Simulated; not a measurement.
# 1T-NbTe2 monolayer in a perpendicular field

Wanted: the out-of-plane response of the 1T-NbTe2 monolayer. A positive field points along +c.

Method: plane-wave DFT, PBE-D3(BJ), built-in PAW.

### Step 1. Starting point

The cell holds 3 atoms: 2 Te and 1 Nb. Its edges and angles: a = 4.108 Å, b = 4.108 Å, c = 37.554 Å, α = 90.0°, β = 90.0°, γ = 120.0°. Vacuum lies along c.

Structure file:

```cif
data_structure
_symmetry_space_group_name_H-M 'P 1'
_symmetry_Int_Tables_number 1
_cell_length_a 4.1077
_cell_length_b 4.1077
_cell_length_c 37.5539
_cell_angle_alpha 90.000
_cell_angle_beta 90.000
_cell_angle_gamma 120.000
_cell_volume 548.77
loop_
_atom_site_label
_atom_site_type_symbol
_atom_site_fract_x
_atom_site_fract_y
_atom_site_fract_z
_atom_site_occupancy
Te1 Te 0.66667 0.33333 0.45668 1
Nb2 Nb 0.00000 0.00000 0.50000 1
Te3 Te 0.33333 0.66667 0.54332 1
```

### Step 2. Relaxing the slab

The starting cell is a guess, so the in-plane lattice and the atoms are relaxed first, with the slab cut off from its images along the normal.

The input, input.yaml:

```yaml
crystal:
  lattice:
    - [4.107728, 0.0, 0.0]
    - [-2.053864, 3.5573967998, 0.0]
    - [0.0, 0.0, 37.5538589746]
  atoms:
    - { symbol: Te, position: [0.6666666667, 0.3333333333, 0.4566774352] }
    - { symbol: Nb, position: [0.0, 0.0, 0.5], spin: 1.0 }
    - { symbol: Te, position: [0.3333333333, 0.6666666667, 0.5433225648] }
  periodic: [true, true, false]
magnetization:
  spin_polarized: true
kpoints:
  mp_grid: { grid: [12, 12, 1] }
hamiltonian:
  xc: pbe
  dispersion: d3bj
scf:
  occupations: { method: fermi_dirac, width: 0.05 }
  convergence: { dr2_threshold: 1.0e-09 }
relax:
  f_tol: 0.004
  max_steps: 90
  cell: {}
output:
  write_potential: true
  write_density: true
  volumetric_format: npy
```

Launch:

```bash
$ dft run input.yaml --threads 2 --pin off --max-ram 3072MiB --backend cpu --events-out ev --progress --plain --runs-dir out
```

Numbers of over 12 decimals in the logs are rounded to 6 here.

The log of the run:

```text
Warning: relax.cell: scf.convergence.dr2_threshold = 1e-9 eV is looser than the 1.70779824932e-10 eV advised for a relaxation that steers and ends on the stress (1e-10 eV for each atom of the cell: 3, times the square of relax.cell.stress_2d_tol = 0.05 N/m over 13.3 Å (the atoms' height at the walk's start and 5 Å past either face), 3.772e-2 GPa, over a crystal's default 0.05). What an SCF threshold leaves in a stress goes as its square root, and in the free energy as the threshold itself, and one threshold admits the most on a small cell: [figures from the program's tests cut] Set scf.convergence.dr2_threshold to 1.70779824932e-10 eV or tighter. [rest of the remark cut]
Engine: dft, x86_64-unknown-linux-gnu
Pseudopotentials: kind: paw
Pseudopotential: Te, paw, valence charge 16, recommended cutoff 420 eV (normal), Te.paw
Pseudopotential: Nb, paw, valence charge 13, recommended cutoff 420 eV (normal), Nb.paw
Functional definition: PBE
  parameter kappa = 0.804
  parameter beta = 0.066725
  exchange = pbe_x(kappa = kappa, mu = beta*pi^2/3)
  correlation = pbe_c(beta = beta)
Crystal: 3 atoms, lattice volume = 548.768 Å³
Basis set: ecut = 420 eV, 10601 PW (Γ), exchange–correlation on 60×60×512 points (8 copies of the dense FFT grid, shifted against one another)
Bands: 28, of which v1, the nominal top of the filled ones, is band 23 counted from 1 (22 counted from 0)
Symmetry: 12 space group operations
Space group: P-3m1 (ITA 164), of the structure as read, at distance tolerance 8.2e-5 Å
Magnetic group: BNS 164.85 (UNI 1315), of the structure as read, at distance tolerance 8.2e-5 Å
k-points: 19 of 144
Non-local potential: Te, projectors of the file, l = 0: 2, l = 1: 2, l = 2: 2, l = 3: 2
Non-local potential: Nb, projectors of the file, l = 0: 3, l = 1: 2, l = 2: 2, l = 3: 1
PAW form: soft (Blöchl's): semilocal exchange-correlation on the pseudo side does not see the compensation charge
PAW one-centre angular grid: Te, 590 points (default); XC on 64 Gauss nodes
PAW one-centre angular grid: Nb, 590 points (default); XC on 64 Gauss nodes
Initial density: superposition of atomic densities (neutral atoms: chi_scale 0, normalization atom)
Starting moments: Σ|m| = 1 μB on 1 of 3 sites
Initial wavefunctions: pseudopotential atomic-orbital guess
Functional: x = pbe(κ = 0.804, μ = 0.219515), c = pbe(β = 0.066725)
SCF iter   1: F=—  HF=-18513.909644 eV  |F-HF|=—  |Δ(HF+E_count)|=         —  Δρ=9.44e-3 (↑9.44e-3 ↓8.47e-3)  dr2=2.95e0  dr2_m=1.54e-2  M=0.835 μB ∫|m|=0.969 μB  β_m=0.30  ethr=3.10e-3  ⟨swp⟩=15.3  Hψ=7278  notcnv=0
Mixer restart at iter 1: flushing history
preconditioner: auto → LDOS  [metal: Δε(μ)=0.037 eV  Ē_g=6.898 eV  σ=0.050 eV  W_gap=0.18  n_scr=50 (ndim 8)  ℏωp=6.5 eV  f_vac=0.795  D(μ)=2.00/eV (n_scr^D=8)]
spin=Collinear: LDOS preconditioning applied to the charge; magnetization (m = ρ↑ − ρ↓) channel mixes plain (no charge-response kernel on spin).
SCF iter   2: F=—  HF=-18513.775717 eV  |F-HF|=—  |Δ(HF+E_count)|=   1.34e-1  Δρ=5.60e-3 (↑5.60e-3 ↓5.57e-3)  dr2=9.52e-1  dr2_m=8.18e-3  M=0.819 μB ∫|m|=0.976 μB  β_m=0.49  ethr=3.10e-3  ⟨swp⟩=3.3  Hψ=2024  notcnv=0
SCF iter   3: F=—  HF=-18513.825182 eV  |F-HF|=—  |Δ(HF+E_count)|=   4.95e-2  Δρ=1.86e-3 (↑1.39e-3 ↓1.86e-3)  dr2=3.39e-2  dr2_m=1.61e-3  M=0.818 μB ∫|m|=1.001 μB  β_m=0.63  ethr=2.12e-3  ⟨swp⟩=3.3  Hψ=2026  notcnv=0
SCF iter   4: F=—  HF=-18513.851119 eV  |F-HF|=—  |Δ(HF+E_count)|=         —  Δρ=5.74e-4 (↑5.74e-4 ↓5.59e-4)  dr2=3.40e-3  dr2_m=9.78e-4  M=0.855 μB ∫|m|=1.067 μB  β_m=0.63  ethr=7.54e-5  ⟨swp⟩=3.4  Hψ=2706  notcnv=0
SCF iter   5: F=—  HF=-18513.852176 eV  |F-HF|=—  |Δ(HF+E_count)|=   1.06e-3  Δρ=3.74e-4 (↑3.74e-4 ↓2.96e-4)  dr2=1.42e-4  dr2_m=5.22e-4  M=0.876 μB ∫|m|=1.101 μB  β_m=0.81  ethr=7.54e-6  ⟨swp⟩=3.2  Hψ=2321  notcnv=0
SCF iter   6: F=—  HF=-18513.852553 eV  |F-HF|=—  |Δ(HF+E_count)|=   3.77e-4  Δρ=1.58e-4 (↑1.58e-4 ↓1.57e-4)  dr2=8.98e-5  dr2_m=1.09e-4  M=0.893 μB ∫|m|=1.132 μB  β_m=0.91  ethr=3.15e-7  ⟨swp⟩=3.3  Hψ=2386  notcnv=0
SCF iter   7: F=—  HF=-18513.852679 eV  |F-HF|=—  |Δ(HF+E_count)|=   1.26e-4  Δρ=3.35e-5 (↑3.35e-5 ↓3.03e-5)  dr2=1.73e-5  dr2_m=2.09e-6  M=0.908 μB ∫|m|=1.162 μB  β_m=0.88  ethr=2.00e-7  ⟨swp⟩=3.2  Hψ=2348  notcnv=0
SCF iter   8: F=—  HF=-18513.852683 eV  |F-HF|=—  |Δ(HF+E_count)|=   4.31e-6  Δρ=8.04e-6 (↑7.61e-6 ↓8.04e-6)  dr2=3.45e-7  dr2_m=2.07e-7  M=0.909 μB ∫|m|=1.166 μB  β_m=0.90  ethr=3.84e-8  ⟨swp⟩=3.0  Hψ=2218  notcnv=0
SCF iter   9: F=—  HF=-18513.852684 eV  |F-HF|=—  |Δ(HF+E_count)|=   1.10e-6  Δρ=2.15e-6 (↑2.15e-6 ↓1.92e-6)  dr2=1.70e-8  dr2_m=1.62e-8  M=0.910 μB ∫|m|=1.167 μB  β_m=0.92  ethr=7.66e-10  ⟨swp⟩=3.4  Hψ=2353  notcnv=0
SCF iter  10: F=—  HF=-18513.852684 eV  |F-HF|=—  |Δ(HF+E_count)|=   1.40e-7  Δρ=5.80e-7 (↑4.29e-7 ↓5.80e-7)  dr2=2.58e-9  dr2_m=9.45e-10  M=0.910 μB ∫|m|=1.167 μB  β_m=0.87  ethr=3.78e-11  ⟨swp⟩=4.2  Hψ=2552  notcnv=0
SCF iter  11: F=-18513.852684 eV  HF=-18513.852684 eV  |F-HF|=8.33e-10  |Δ(HF+E_count)|=   2.62e-9  Δρ=1.90e-7 (↑1.37e-7 ↓1.90e-7)  dr2=6.89e-10  dr2_m=6.86e-11  M=0.910 μB ∫|m|=1.167 μB  ethr=2.22e-12  ⟨swp⟩=8.2  Hψ=7917  notcnv=0
SCF 1 converged in 11 iterations: F = -18513.852684 eV  dr2 = 6.89e-10
  greatest PAW one-centre occupation: 0.998 electrons in one spin orbital (limit 2), on the Nb atom at site 1 (counted from 0), in its partial waves of l = 0
relax step   1: F+E_penalty+E_count = -18513.85268425 eV  Δ(F+E_penalty+E_count) = +0.000e0 eV  max|allowed force component| = 7.448e-2 eV/Å  Δτ_max = 0.0000 Å  P = -5.042 N/m  Ω = 548.768 Å³  fix = [c, alpha, beta]  reactions: c -0.000 N/m  (11 SCF iters, accepted)
Crystal: 3 atoms, lattice volume = 496.605 Å³
Basis set: ecut = 420 eV, 9809 PW (Γ), exchange–correlation on 60×60×512 points (8 copies of the dense FFT grid, shifted against one another)
Initial density: handed on by an earlier stage of this run
Starting moments: Σ|m| = 1 μB on 1 of 3 sites; this step starts from the density that it was given
Initial wavefunctions: those handed on with the density
iter 1 solved again at ethr=8.06e-5 eV; its pass at ethr=3.10e-3 eV (dr2=3.63e-2 eV) is discarded
SCF iter   1: F=—  HF=-18514.295131 eV  |F-HF|=—  |Δ(HF+E_count)|=         —  Δρ=3.25e-3 (↑3.25e-3 ↓2.90e-3)  dr2=3.72e-2  dr2_m=3.35e-2  M=0.542 μB ∫|m|=0.767 μB  β_m=0.30  ethr=8.06e-5  ⟨swp⟩=3.0  Hψ=8983  notcnv=0
preconditioner: auto → LDOS  [metal: Δε(μ)=0.036 eV  Ē_g=6.837 eV  σ=0.050 eV  W_gap=0.18  n_scr=20 (ndim 8)  ℏωp=6.9 eV  f_vac=0.791  D(μ)=2.20/eV (n_scr^D=10)]
[...]
SCF 3 converged in 12 iterations: F = -18514.422494 eV  dr2 = 2.46e-12
relax step   3: F+E_penalty+E_count = -18514.42249416 eV  Δ(F+E_penalty+E_count) = -1.202e-1 eV  max|allowed force component| = 1.402e0 eV/Å  Δτ_max = 0.0576 Å  P = +1.439 N/m  Ω = 446.985 Å³  energy of the carried Pulay correction = +2.659e-3 eV  fix = [c, alpha, beta]  reactions: c +0.000 N/m  (12 SCF iters, accepted)
[...]
relax step   4: F+E_penalty+E_count = -18514.62100390 eV  Δ(F+E_penalty+E_count) = -1.985e-1 eV  max|allowed force component| = 2.781e-1 eV/Å  Δτ_max = 0.1913 Å  P = -1.023 N/m  Ω = 424.493 Å³  energy of the carried Pulay correction = +3.322e-3 eV  fix = [c, alpha, beta]  reactions: c -0.000 N/m  (10 SCF iters, accepted)
[...]
relax step   5: F+E_penalty+E_count = -18514.62965092 eV  Δ(F+E_penalty+E_count) = -8.647e-3 eV  max|allowed force component| = 5.070e-2 eV/Å  Δτ_max = 0.0216 Å  P = +0.156 N/m  Ω = 419.731 Å³  energy of the carried Pulay correction = +3.466e-3 eV  fix = [c, alpha, beta]  reactions: c +0.000 N/m  (10 SCF iters, accepted)
[...]
relax step   6: F+E_penalty+E_count = -18514.62988678 eV  Δ(F+E_penalty+E_count) = -2.359e-4 eV  max|allowed force component| = 3.522e-3 eV/Å  Δτ_max = 0.0045 Å  P = +0.005 N/m  Ω = 419.973 Å³  energy of the carried Pulay correction = +3.459e-3 eV  fix = [c, alpha, beta]  reactions: c +0.000 N/m  (7 SCF iters, accepted)
Basis set: ecut = 420 eV, 8105 PW (Γ), exchange–correlation on 50×50×512 points (8 copies of the dense FFT grid, shifted against one another)
Initial wavefunctions: pseudopotential atomic-orbital guess (no wavefunctions were taken with the density)
iter 1 solved again at ethr=1.53e-7 eV; its pass at ethr=3.10e-3 eV (dr2=6.89e-5 eV) is discarded
SCF iter   1: F=—  HF=-18514.627735 eV  |F-HF|=—  |Δ(HF+E_count)|=         —  Δρ=4.19e-5 (↑4.19e-5 ↓4.19e-5)  dr2=4.57e-6  dr2_m=7.33e-11  M=-0.000 μB ∫|m|=0.000 μB  β_m=0.65  ethr=1.53e-7  ⟨swp⟩=6.7  Hψ=12328  notcnv=0
preconditioner: auto → LDOS  [metal: Δε(μ)=0.075 eV  Ē_g=7.296 eV  σ=0.050 eV  W_gap=0.35  n_scr=18 (ndim 8)  ℏωp=7.5 eV  f_vac=0.785  D(μ)=2.79/eV (n_scr^D=12)]
spin=Collinear: LDOS preconditioning applied to the charge; magnetization (m = ρ↑ − ρ↓) channel mixes plain (no charge-response kernel on spin).
SCF iter   2: F=—  HF=-18514.627828 eV  |F-HF|=—  |Δ(HF+E_count)|=   9.34e-5  Δρ=1.42e-5 (↑1.42e-5 ↓1.42e-5)  dr2=5.44e-7  dr2_m=3.12e-11  M=-0.000 μB ∫|m|=0.000 μB  β_m=0.55  ethr=1.02e-8  ⟨swp⟩=2.5  Hψ=1953  notcnv=0
SCF iter   3: F=—  HF=-18514.627829 eV  |F-HF|=—  |Δ(HF+E_count)|=   9.76e-7  Δρ=4.10e-6 (↑4.10e-6 ↓4.10e-6)  dr2=3.71e-8  dr2_m=1.80e-11  M=-0.000 μB ∫|m|=0.000 μB  β_m=0.63  ethr=1.21e-9  ⟨swp⟩=3.5  Hψ=2046  notcnv=0
SCF iter   4: F=—  HF=-18514.627829 eV  |F-HF|=—  |Δ(HF+E_count)|=   1.81e-7  Δρ=5.85e-7 (↑5.78e-7 ↓5.85e-7)  dr2=2.75e-9  dr2_m=1.15e-11  M=-0.000 μB ∫|m|=0.000 μB  β_m=0.73  ethr=8.25e-11  ⟨swp⟩=3.4  Hψ=2271  notcnv=0
SCF iter   5: F=—  HF=-18514.627829 eV  |F-HF|=—  |Δ(HF+E_count)|=   1.05e-8  Δρ=1.40e-7 (↑1.17e-7 ↓1.40e-7)  dr2=2.64e-10  dr2_m=4.66e-12  M=-0.000 μB ∫|m|=0.000 μB  β_m=0.64  ethr=6.12e-12  ⟨swp⟩=3.6  Hψ=2366  notcnv=0
SCF iter   6: F=-18514.627829 eV  HF=-18514.627829 eV  |F-HF|=1.83e-9  |Δ(HF+E_count)|=  8.91e-10  Δρ=6.11e-8 (↑3.78e-8 ↓6.11e-8)  dr2=7.67e-11  dr2_m=1.05e-12  M=-0.000 μB ∫|m|=0.000 μB  ethr=1.00e-12  ⟨swp⟩=12.2  Hψ=8351  notcnv=0
the starting moments were not kept: the SCF closed with an absolute magnetisation of 7.5e-6 μB, where they sum to 1 μB in size (1 site). That is at most 0.1 of that sum. Measured as dr2_m measures the in/out step, that magnetisation stands 9.0e-12 eV from none, at or under the dr2_threshold of 1.0e-9 eV: it is no larger than a step whose dr2_m would equal this threshold.
SCF 7 converged in 6 iterations: F = -18514.627829 eV  dr2 = 7.67e-11
relax step   7: F+E_penalty+E_count = -18514.62782928 eV  Δ(F+E_penalty+E_count) = +2.057e-3 eV  max|allowed force component| = 2.840e-3 eV/Å  Δτ_max = 0.0000 Å  P = -0.008 N/m  Ω = 419.973 Å³  fix = [c, alpha, beta]  reactions: c -0.000 N/m  stress off target by 7.64e-3 N/m on what of the cell is left free  SCF on the basis re-selected at this cell (its energy is not comparable with the rows above)  (6 SCF iters)
basis re-selected at this cell: Δ(F+E_penalty+E_count) = +2.057e-3 eV, ΔP = -0.012 N/m vs the last step (what re-selecting the basis moved, of the pressure what is left beyond the Pulay correction that the steps carried, after the strain that the cell walked since its last selection, with what the two solves' SCF thresholds leave and, on support functions, any second-order correction that the steps lacked; it is no measure of the basis error at this ecutwfc). The dense FFT grid was sized anew with the basis: this SCF ran on 25×25×256 points, the steps before it on 30×30×256, so part of this shift can come from that change (see relax.cell in the input reference). [rest of the remark cut]
SCF converged after 6 iterations
Magnetization: -0.0000 μB (22.5000 up, 22.5000 down)
Absolute magnetization: 0.0000 μB (∫|ρ↑−ρ↓|, with the PAW one-centre terms)
Spin contamination: 0.0000 ħ² per cell (⟨S²⟩ above its minimum at these occupations)
Per-site moments (μB) at R_I (Å): [(1.1004867220809037e-7, 1.154340), (-4.7428396810009554e-6, 1.154340), (1.1004867220251229e-7, 1.154340)]
Free energy (F): -18514.627829 eV
Harris-Foulkes:  -18514.627829 eV  (|F-HF|=1.83e-9)
Internal energy: -18514.605311 eV  (E = F + TS)
E sigma→0 (E₀):  -18514.616570 eV
Entropy (-TS):   -0.022518 eV (-7.506 meV/atom)
Fermi energy:    -4.598133 eV
--- Per-component energies (eV) ---
  E_band       = -1315.724926
  E_kinetic    = 755.379880
  E_local      = -125508.710461  (includes V_loc(G=0)·N_el)
  E_nonlocal   = -500.148744
  E_hartree    = 62613.540338
  E_xc         = -424.090457
  E_vxc        = -421.224788  (∫ρ·V_xc dr)
  E_paw        = -12398.667074  (= ΣΔE_a)
  E_vpaw       = -868.101949  (= ΣTr[D̂ρ^β])
  E_aug_tail   = -0.000384  (compensation charges beyond the density's cutoff)
  E_ewald      = 56949.280446
  E_disp       = -1.188855  (pairwise vdW)
  E_smearing   = -0.022518  (= −TS)
  E_closure    = -0.000000  (closes the sum)
  Σ components = -18514.627829   (vs F -18514.627829, Δ=0.00e0)
--- Forces (eV/Å), atoms counted from 1 ---
  atom   1  Te     0.00000000     0.00000000     0.00283974
  atom   2  Nb     0.00000000     0.00000000     0.00000000
  atom   3  Te     0.00000000    -0.00000000    -0.00283974
  max |Σ_I F_I| component: 5.78e-19 eV/Å
--- 2D stress c σ (N/m, compression-positive) ---
       -0.007643       0.000000      -0.000000
        0.000000      -0.007643      -0.000000
       -0.000000      -0.000000      -0.000000
  P = ½ c Tr σ = -0.0076 N/m
--- Band table (eV; the first three rows and the last of 38) ---
  k-point 0 ↑: bands = [... 19 lower, -6.3633, -4.9091, -4.3400, -4.3400, -3.1520, -3.1520, -0.6645, -0.6387, ... 1 higher]
  k-point 1 ↑: bands = [... 19 lower, -6.1462, -5.0109, -4.6439, -4.5693, -3.3221, -2.9890, -1.2045, -0.7609, ... 1 higher]
  k-point 2 ↑: bands = [... 19 lower, -6.2251, -5.8031, -4.9295, -4.8327, -3.4485, -2.8154, -1.9059, -0.9445, ... 1 higher]
  k-point 18 ↓: bands = [... 19 lower, -7.6386, -7.1326, -7.1326, -3.5149, -3.5149, -3.0011, -1.3272, -1.3272, ... 1 higher]
  the weakly bound empty levels are not read free of the cell's end (no_gap_told)
--- Relaxed structure (6 steps of the walk, 6 accepted, 1 SCFs on fresh bases) ---
  F+E_penalty+E_count = -18514.62782928 eV   max|allowed force component| = 2.840e-3 eV/Å   (the final SCF, on the basis selected at the relaxed cell)
  cell:  # Å, volume = 419.9730 Å³
    - [3.593504, 0, 0]
    - [-1.796752, 3.112065, 0]
    - [0, 0, 37.5538589746]
  atoms:
    - { symbol: Te, position: [0.666667, 0.333333, 0.449994] }
    - { symbol: Nb, position: [0, 0, 0.500000] }
    - { symbol: Te, position: [0.333333, 0.666667, 0.550006] }
```

Run time: 49 s. Hardware: 2 threads of AMD EPYC 9R45, shared host; peak memory 1.1 GiB.

Step by step:

```
step  energy less that of the first step (eV)  largest force component (eV/Å)  volume (Å³)
   1                                   0.0000                          0.0745       548.77
   2                                  -0.4496                          0.2443       496.61
   3                                  -0.5698                          1.4017       446.99
   4                                  -0.7683                          0.2781       424.49
   5                                  -0.7770                          0.0507       419.73
   6                                  -0.7772                          0.0035       419.97
  7*                                  -0.7751                          0.0028       419.97
```

Relaxation steps marked * repeat the geometry before them on a plane-wave basis chosen anew for their cell, so energy and pressure can jump there.

Forces are held to the 12 operations that the run works with; a distortion that breaks them can't arise in this run.

```
cell as run  before  after   change
      a (Å)   4.108  3.594  -12.5 %
      b (Å)   4.108  3.594  -12.5 %
```

The atoms that moved most (Å, along periodic axes as changes of fractional coordinates times the final cell, across vacuum about the mean position):

```
atom     dx     dy      dz  length
 Te1  0.000  0.000  -0.251   0.251
 Te3  0.000  0.000   0.251   0.251
```

Final coordinates:

```xyz
3
Lattice="3.5935 0.0000 0.0000 -1.7968 3.1121 0.0000 0.0000 0.0000 37.5539" Properties=species:S:1:pos:R:3
Te    1.7968    1.0374   16.8990
Nb    0.0000    0.0000   18.7769
Te    0.0000    2.0747   20.6549
```

This step gave:

| Quantity | Value |
| --- | --- |
| energy at zero smearing | -18514.6166 eV |

The lattice constant a goes from 4.108 to 3.594 Å.

(Continued in part 2 of 2.)

[Logs are printed without paths, hosts, clocks, repeated set-up lines and the standing remarks that a program may print on its own settings, such as how far it seeks lower states.]

[Hosts, paths, dates, database ids (printed as entryN), source tags and the programs' standing remarks are cut or masked in the printed files.]

[Maps of the electrostatic potential energy from the program leave out the sawtooth potential of an applied field or a dipole correction, so their vacuum need not be flat; planar profiles and work functions include it.]
